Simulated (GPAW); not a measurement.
**Ballistic transport through butadiene-1,4-dithiol between two Pt chains, from relaxation to T(E)**

How well does butadiene-1,4-dithiol between two Pt chains conduct once its atoms have relaxed, and how much do cheaper levels lose?

Calculated with GPAW 26.7.0; GPAW LCAO, PAW setups; relaxation of the junction within the symmetry of its start, lead ends held, in the first sound run; inputs show where later runs differ.

### Step 1. Set-up

The cell holds 26 atoms: 16 Pt, 2 S, 4 H and 4 C. Cell: a = 11.041 Å, b = 9.000 Å, c = 44.528 Å, α = 90.0°, β = 90.0°, γ = 90.0°. Regions: left lead, 8 atoms (8 Pt); channel, 10 atoms (2 S, 4 H and 4 C); right lead, 8 atoms (8 Pt). Vacuum lies along a and b. The structure is stacked along c, and the current runs across the ab planes.

### Step 2. Relaxing the atoms

Transmission follows bond lengths closely, so the atoms between the held lead ends are relaxed first, within whatever symmetry the start has.

File run.py:

```python
import json
from ase import Atoms
from ase.constraints import FixAtoms
from ase.optimize import BFGS
from gpaw import GPAW, FermiDirac

device = Atoms(
    ['Pt', 'Pt', 'Pt', 'Pt', 'Pt', 'Pt', 'Pt', 'Pt', 'S', 'H', 'C', 'C', 'H', 'H', 'C', 'C', 'H', 'S', 'Pt', 'Pt', 'Pt', 'Pt', 'Pt', 'Pt', 'Pt', 'Pt'],
    positions=[
        [5.52048, 4.50000, 1.20000],
        [5.52048, 4.50000, 3.60000],
        [5.52048, 4.50000, 6.00000],
        [5.52048, 4.50000, 8.40000],
        [5.52048, 4.50000, 10.80000],
        [5.52048, 4.50000, 13.20000],
        [5.52048, 4.50000, 15.60000],
        [5.52048, 4.50000, 18.00000],
        [3.66723, 4.49999, 19.44498],
        [6.17380, 4.50000, 20.85173],
        [4.08052, 4.49999, 21.12452],
        [5.34811, 4.50000, 21.56037],
        [3.25000, 4.49999, 21.82492],
        [7.79096, 4.49999, 22.70265],
        [5.69286, 4.50000, 22.96719],
        [6.96045, 4.49999, 23.40305],
        [4.86717, 4.50000, 23.67583],
        [7.37373, 4.49999, 25.08258],
        [5.52048, 4.50000, 26.52756],
        [5.52048, 4.50000, 28.92756],
        [5.52048, 4.50000, 31.32756],
        [5.52048, 4.50000, 33.72756],
        [5.52048, 4.50000, 36.12756],
        [5.52048, 4.50000, 38.52756],
        [5.52048, 4.50000, 40.92756],
        [5.52048, 4.50000, 43.32756]],
    cell=[[11.04096, 0.0, 0.0], [0.0, 9.0, 0.0], [0.0, 0.0, 44.52756]],
    pbc=True)

device.set_constraint(FixAtoms([0, 1, 2, 3, 4, 5, 6, 19, 20, 21, 22, 23, 24, 25]))
device.calc = GPAW(mode='lcao', basis='dzp', xc='PBE', h=0.18,
                   kpts={'size': (1, 1, 2), 'gamma': True},
                   symmetry={'tolerance': 1e-3, 'extra_ids': [1, 1, 1, 1, 1, 1, 1, 0, 0, 0, 0, 0, 0, 0, 0, 0, 0, 0, 0, 1, 1, 1, 1, 1, 1, 1]},
                   occupations=FermiDirac(0.1), maxiter=250,
                   mixer=dict(beta=0.1, nmaxold=8, weight=100.0),
                   convergence=dict(density=0.0001), txt='relax.txt')
path = []
opt = BFGS(device, maxstep=0.15)
opt.attach(lambda: path.append((device.get_potential_energy(), device.positions.tolist(), device.get_forces().tolist())))
relaxed = bool(opt.run(fmax=0.05, steps=50))
json.dump(dict(relaxed=relaxed, path=path, positions=device.positions.tolist(), moments=device.get_magnetic_moments().tolist(),
               forces=device.get_forces(apply_constraint=False).tolist()), open('result.json', 'w'))
```

Started as:

```bash
OMP_NUM_THREADS=1 OPENBLAS_NUM_THREADS=1 python run.py
```

The program printed:

```text
Step          Energy          fmax
BFGS:    0     -103.786229        3.337059
BFGS:    1     -104.061384        1.784617
BFGS:    2     -104.163668        0.837492
BFGS:    3     -104.235295        0.584185
BFGS:    4     -104.248983        0.485810
BFGS:    5     -104.277101        0.372129
BFGS:    6     -104.296373        0.402399
BFGS:    7     -104.308485        0.341910
BFGS:    8     -104.320555        0.375898
BFGS:    9     -104.330257        0.400539
BFGS:   10     -104.340915        0.317813
BFGS:   11     -104.350091        0.286170
BFGS:   12     -104.354500        0.295451
BFGS:   13     -104.370891        0.469412
BFGS:   14     -104.388286        0.484003
BFGS:   15     -104.459952        0.534783
BFGS:   16     -104.511719        0.535901
BFGS:   17     -104.551140        0.333819
BFGS:   18     -104.568161        0.300024
BFGS:   19     -104.577766        0.261985
BFGS:   20     -104.587697        0.236452
BFGS:   21     -104.593997        0.176411
BFGS:   22     -104.596837        0.059539
BFGS:   23     -104.597357        0.055302
BFGS:   24     -104.597267        0.051041
BFGS:   25     -104.597758        0.032576
```

Run time: 44 min. Hardware: 1 thread of Arm Neoverse V2, shared host; peak memory 2.4 GiB.

The steps of the relaxation (22 of 26):

```
step  energy less that of the first step (eV)  largest force (eV/Å)
   1                                   0.0000                3.3371
   2                                  -0.2826                1.7846
   3                                  -0.3845                0.8375
   5                                  -0.4691                0.4858
   6                                  -0.4960                0.3721
   7                                  -0.5133                0.4024
   8                                  -0.5236                0.3419
   9                                  -0.5356                0.3759
  11                                  -0.5587                0.3178
  12                                  -0.5706                0.2862
  13                                  -0.5756                0.2955
  14                                  -0.5936                0.4694
  15                                  -0.6103                0.4840
  16                                  -0.6817                0.5348
  18                                  -0.7669                0.3338
  19                                  -0.7821                0.3000
  20                                  -0.7911                0.2620
  21                                  -0.8028                0.2365
  22                                  -0.8097                0.1764
  24                                  -0.8136                0.0553
  25                                  -0.8127                0.0510
  26                                  -0.8134                0.0326
```

The atoms that moved most (Å):

```
atom      dx     dy      dz  length
 S18  -0.543  0.000   0.362   0.652
  S9   0.543  0.000  -0.362   0.652
Pt19  -0.590  0.000   0.012   0.590
 Pt8   0.590  0.000  -0.012   0.590
 H14  -0.115  0.000   0.542   0.554
 H13   0.115  0.000  -0.542   0.554
 C16  -0.278  0.000   0.345   0.443
 C11   0.278  0.000  -0.345   0.443
```

The relaxation lowered the energy of the cell by 0.813 eV (energies extrapolated to zero smearing; the optimiser's log prints free energies). The largest force left on a free atom is 0.033 eV/Å.

### Step 3. Double-zeta polarised basis

Localised orbitals split the wire into layers that couple to their neighbours alone, which is what the Green's function method needs; double zeta with polarisation is the usual level for numbers.

This step: GPAW LCAO, PAW setups; Landauer transmission from Green's functions with principal layers (ASE), zero bias (GPAW 26.7.0).

File run.py:

```python
import json
import numpy as np
from ase import Atoms
from ase.transport.calculators import TransportCalculator
from gpaw import GPAW, FermiDirac
from gpaw.lcao.tools import get_lcao_hamiltonian
from scipy.linalg import eigh

# The junction with lead layers at both ends, along the third cell vector
device = Atoms(
    ['Pt', 'Pt', 'Pt', 'Pt', 'Pt', 'Pt', 'Pt', 'Pt', 'S', 'H', 'C', 'C', 'H', 'H', 'C', 'C', 'H', 'S', 'Pt', 'Pt', 'Pt', 'Pt', 'Pt', 'Pt', 'Pt', 'Pt'],
    positions=[
        [5.52048, 4.50000, 1.20000],
        [5.52048, 4.50000, 3.60000],
        [5.52048, 4.50000, 6.00000],
        [5.52048, 4.50000, 8.40000],
        [5.52048, 4.50000, 10.80000],
        [5.52048, 4.50000, 13.20000],
        [5.52048, 4.50000, 15.60000],
        [6.11074, 4.50000, 17.98795],
        [4.20998, 4.49999, 19.08299],
        [6.50167, 4.50000, 21.02560],
        [4.35864, 4.49999, 20.77974],
        [5.52555, 4.50000, 21.55866],
        [3.36518, 4.49999, 21.28337],
        [7.67578, 4.49999, 23.24420],
        [5.51542, 4.50000, 22.96890],
        [6.68233, 4.49999, 23.74783],
        [4.53930, 4.50000, 23.50196],
        [6.83098, 4.49999, 25.44457],
        [4.93022, 4.50000, 26.53961],
        [5.52048, 4.50000, 28.92756],
        [5.52048, 4.50000, 31.32756],
        [5.52048, 4.50000, 33.72756],
        [5.52048, 4.50000, 36.12756],
        [5.52048, 4.50000, 38.52756],
        [5.52048, 4.50000, 40.92756],
        [5.52048, 4.50000, 43.32756]],
    cell=[[11.04096, 0.0, 0.0], [0.0, 9.0, 0.0], [0.0, 0.0, 44.52756]],
    pbc=True)

# One principal layer of the lead: the first 5 atoms of the device
lead = Atoms(
    ['Pt', 'Pt', 'Pt', 'Pt', 'Pt'],
    positions=[
        [5.52048, 4.50000, 1.20000],
        [5.52048, 4.50000, 3.60000],
        [5.52048, 4.50000, 6.00000],
        [5.52048, 4.50000, 8.40000],
        [5.52048, 4.50000, 10.80000]],
    cell=[[11.04096, 0.0, 0.0], [0.0, 9.0, 0.0], [0.0, 0.0, 12.0]],
    pbc=True)

settings = dict(mode='lcao', basis='dzp', xc='PBE', h=0.2,
                occupations=FermiDirac(0.1), maxiter=250,
                mixer=dict(beta=0.1, nmaxold=8, weight=100.0),
                convergence=dict(density=0.0001))
energies = np.arange(-2, 2 + 1e-9, 0.025)
eta = 0.0001
n1, n2 = 1, 1
# k and -k transmit alike, so half of the mesh across the current serves
mesh = [(i, j) for i in range(n1) for j in range(n2) if (i, j) <= (-i % n1, -j % n2)]
weights = np.array([1 if (i, j) == (-i % n1, -j % n2) else 2 for i, j in mesh]) / (n1 * n2)

# [... helper functions left out ...]
fermi_lead = ground_state(lead, (1, 1, 10), 'lead.txt')
fermi_device = ground_state(device, (1, 1, 2), 'device.txt')
# [... loop over the mesh left out, but for ...]
        # Shift the lead onto the potential of the device's first layer
        shift = ((H[:, 0, 0] - H0[:, 0, 0]) / S0[0, 0]).real.mean()
# [...]
kT = 8.617333e-5 * 300
bias = [0.1, 0.2, 0.5, 1.0, 1.5, 2.0]
# [... integrals and printing left out ...]
```

The program printed:

```text
basis functions: device 530, principal layer 135
Fermi level: lead -4.7850 eV, device -4.3947 eV; lead shifted by 0.0008 eV
largest coupling past the next layer 8.09e-06 eV, largest misfit of the first layer 0.231 eV
  E-E_F (eV)   T (one spin)  [channel counts left out]
    -2.000    2.4374e-01
    -1.975    6.2198e-01
    -1.950    9.0492e-01
    -1.925    3.0145e-01
    -1.900    1.2861e-01
    -1.875    7.3523e-02
    -1.850    4.9550e-02
    -1.825    3.6681e-02
    -1.800    2.8722e-02
    -1.775    2.3297e-02
    -1.750    1.9336e-02
    -1.725    1.6303e-02
    -1.700    1.3900e-02
    -1.675    1.1947e-02
    -1.650    1.0332e-02
    -1.625    8.9778e-03
[...]
1.825    7.5167e-03
     1.850    9.1146e-03
     1.875    1.0788e-02
     1.900    1.2505e-02
     1.925    1.4232e-02
     1.950    1.5943e-02
     1.975    1.7616e-02
     2.000    1.9232e-02
conductance at 300 K: 0.19936 G0 a cell; thermopower -120.5 uV/K
current from the zero-bias T(E) at 0.1 V: 1.7082 uA
current from the zero-bias T(E) at 0.2 V: 4.0562 uA
current from the zero-bias T(E) at 0.5 V: 8.362 uA
current from the zero-bias T(E) at 1.0 V: 12.008 uA
current from the zero-bias T(E) at 1.5 V: 12.967 uA
current from the zero-bias T(E) at 2.0 V: 14.356 uA
```

Run time: 4.2 min. Hardware: 1 thread; peak memory 1.9 GiB.

This step gave:

```
conductance                                    : 0.1994 G₀
thermopower                                    : -120.5 μV/K
largest coupling past the next principal layer : 8.09e-6 eV
largest misfit of the first principal layer    : 0.2311 eV
shift that aligns the lead                     : 7.95e-4 eV
basis functions of the junction                : 530
basis functions of a principal layer           : 135
transmission at the Fermi level (one spin)     : 0.1326
```

One spin. Transmission, zone mean against energy, zero at the Fermi level:

```
energy (eV)  transmission, zone mean
     -2.000                    0.244
     -1.950                    0.905
     -1.900                    0.129
     -1.800                   0.0287
     -1.700                   0.0139
     -1.600                  0.00783
     -1.500                  0.00601
     -1.400                  0.00451
     -1.300                  0.00574
     -1.200                   0.0768
     -1.100                    0.848
     -1.000                   0.0696
     -0.900                   0.0926
     -0.800                   0.0425
     -0.700                   0.0550
     -0.600                   0.0389
     -0.500                   0.0338
     -0.400                    0.370
     -0.375                    0.409
     -0.300                   0.0864
     -0.200                   0.0174
     -0.100                   0.0360
      0.000                    0.133
      0.100                    0.993
      0.200                    0.144
      0.300                   0.0390
      0.400                   0.0163
      0.500                  0.00801
      0.600                  0.00370
      0.700                   7.7e-4
      0.800                   1.1e-5
      0.900                   6.4e-7
      1.000                   2.9e-5
      1.100                   1.0e-4
      1.200                   2.2e-4
      1.300                   3.2e-4
      1.400                   3.0e-4
      1.500                   8.6e-5
      1.600                   1.0e-4
      1.700                  0.00168
      1.800                  0.00603
      1.900                   0.0125
      2.000                   0.0192
```

Not self-consistent under bias; the bias window is split evenly. Table of current through one cell, from the zero-bias transmission by bias:

```
bias (V)  current through one cell, from the zero-bias transmission (μA)
   0.100                                                            1.71
   0.200                                                            4.06
   0.500                                                            8.36
   1.000                                                            12.0
   1.500                                                            13.0
   2.000                                                            14.4
```

Table of transmission of the three most open eigenchannels by energy, zero at the Fermi level:

```
energy (eV)  channel 1  channel 2  channel 3
     -2.000      0.203     0.0407     2.7e-4
     -1.800     0.0161     0.0123     2.8e-4
     -1.600    0.00583    0.00169     3.0e-4
     -1.400    0.00361     6.0e-4     3.0e-4
     -1.200     0.0689    0.00757     2.7e-4
     -1.000     0.0680    0.00127     2.6e-4
     -0.800     0.0414     7.7e-4     1.9e-4
     -0.600     0.0381     5.6e-4     9.5e-5
     -0.400      0.370     6.0e-4     7.9e-5
     -0.200     0.0166     7.8e-4     7.6e-5
      0.000      0.132    0.00106     5.3e-5
      0.200      0.144     8.2e-4     1.9e-5
      0.400     0.0161     2.4e-4     3.0e-7
      0.600    0.00359     1.0e-4     1.8e-6
      0.800     1.1e-5    8.9e-11    1.9e-12
      1.000     2.9e-5    5.9e-11          0
      1.200     2.2e-4    1.8e-11          0
      1.400     3.0e-4    6.4e-11          0
      1.600     1.0e-4     1.2e-9          0
      1.800    0.00603    7.8e-11          0
      2.000     0.0192    5.0e-11          0
```

Couplings past the next layer reach 8.1e-6 eV, small enough to drop; the matrix elements of the cell's first layer differ from the bulk lead's by up to 0.23 eV. That layer keeps its own values in the calculation, and only beyond it is the lead taken as perfect. The Fermi levels of lead and junction count from different zeros of potential, one for each periodic cell; with both set to zero, the small remaining shift is what aligns them. Without spin-orbit coupling, which is large for these atoms, channel counts and T are those of the scalar-relativistic bands. By hand: G = 0.1994 × 77.48 μS = 15.4 μS, a resistance of 64.7 kΩ; at 0.1 V a linear junction would pass 1.54 μA, and the integral over the bias window gives 1.71 μA. Mott's formula, S = -(π²/3)(k_B²T/e) d ln T/dE, has the prefactor 7.33 μV/K·eV at 300 K; T = 0.08868 at -0.025 eV and 0.2140 at 0.025 eV give a slope of 17.6 per eV and S = -129 μV/K, beside -120 μV/K from the thermal integral, which interpolates the same grid.

(Continued in part 2 of 3.)

[Logs are printed without paths, hosts, clocks, repeated set-up lines and the standing remarks that a program may print on its own settings, such as how far it seeks lower states.]

[Hosts, paths, dates, database ids (printed as entryN), source tags and the programs' standing remarks are cut or masked in the printed files.]
